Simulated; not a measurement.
## Se on Na(100): change of the work function: cost of one run

Plane-wave DFT, PBEsol, built-in PAW. The cell holds 46 atoms.

Input file input.yaml:

```yaml
crystal:
  lattice:
    - [12.69, 0.0, 0.0]
    - [0.0, 12.69, 0.0]
    - [0.0, 0.0, 29.0849625032]
  atoms:
    - { symbol: Na, position: [0.0, 0.0, 0.3094382535] }
    - { symbol: Na, position: [0.1666666667, 0.1666666667, 0.3821562431] }
    - { symbol: Na, position: [0.0, 0.0, 0.4497990976] }
[... 37 atom lines left out ...]
    - { symbol: Na, position: [0.6666666667, 0.6666666667, 0.3094382535] }
    - { symbol: Na, position: [0.8333333333, 0.8333333333, 0.3821562431] }
    - { symbol: Na, position: [0.6666666667, 0.6666666667, 0.4497990976] }
    - { symbol: Na, position: [0.8333333333, 0.8333333333, 0.5177900538] }
    - { symbol: Na, position: [0.6666666667, 0.6666666667, 0.5873125159] }
    - { symbol: Se, position: [0.0, 0.0, 0.6905617465] }
kpoints:
  mp_grid: { grid: [3, 3, 1] }
hamiltonian:
  xc: pbesol
scf:
  occupations: { method: fermi_dirac, width: 0.1 }
  convergence: { dr2_threshold: 1.0e-08 }
efield:
  axis: 3
  dipole_correction: true
  ramp_position: 0.97
  ramp_width: 0.06
relax:
  f_tol: 0.02
  max_steps: 60
  constraints:
    - { sites: [0, 1, 5, 6, 10, 11, 15, 16, 20, 21, 25, 26, 30, 31, 35, 36, 40, 41] }
output:
  bader: true
  write_potential: true
  write_density: true
  volumetric_format: npy
```

The run is started by

```
$ dft run input.yaml --threads 4 --pin off --max-ram 12288MiB --backend cpu --events-out ev --progress --plain --runs-dir out
```

The cutoff in use is 420 eV. For reference, a run of the same kind (21 atoms, 6 k-points, 119 bands and 40,573 plane waves; 196 SCF cycles) took 12 min and 4.9 GiB on the same hardware.

What time and memory should one allow on 4 threads of Arm Neoverse V1, shared host?

A cutoff of 420 eV is a sphere of radius 10.5 Å⁻¹, so a cell of 4684 Å³ holds about V·G³/6π² = 91,535 plane waves. At two electrons a band, the 421 electrons need 211 bands, and 46 more are carried. Symmetry cuts the 3×3×1 mesh from 9 to 3 points. The run has 3 k-points, 257 bands and 91,517 plane waves. Taking the work of a cycle as k-points × spins × bands × plane waves, that is 2.4 times the reference, or 29 min at the reference's 196 cycles. The run needed 130 SCF cycles over 15 ionic steps, which makes it about 19 min. One copy of the wavefunctions takes 1.1 GiB at 16 bytes a coefficient, against 0.43 GiB in the reference; grids, projectors and work arrays come on top. Measured: about 32 min, with a peak of 11 GiB. The run took longer than the estimate, which leaves out the steps that grow as the square of the band count.

[Logs are printed without paths, hosts, clocks, repeated set-up lines and the standing remarks that a program may print on its own settings, such as how far it seeks lower states.]

[Hosts, paths, dates, database ids (printed as entryN), source tags and the programs' standing remarks are cut or masked in the printed files.]

[Maps of the electrostatic potential energy from the program leave out the sawtooth potential of an applied field or a dipole correction, so their vacuum need not be flat; planar profiles and work functions include it.]
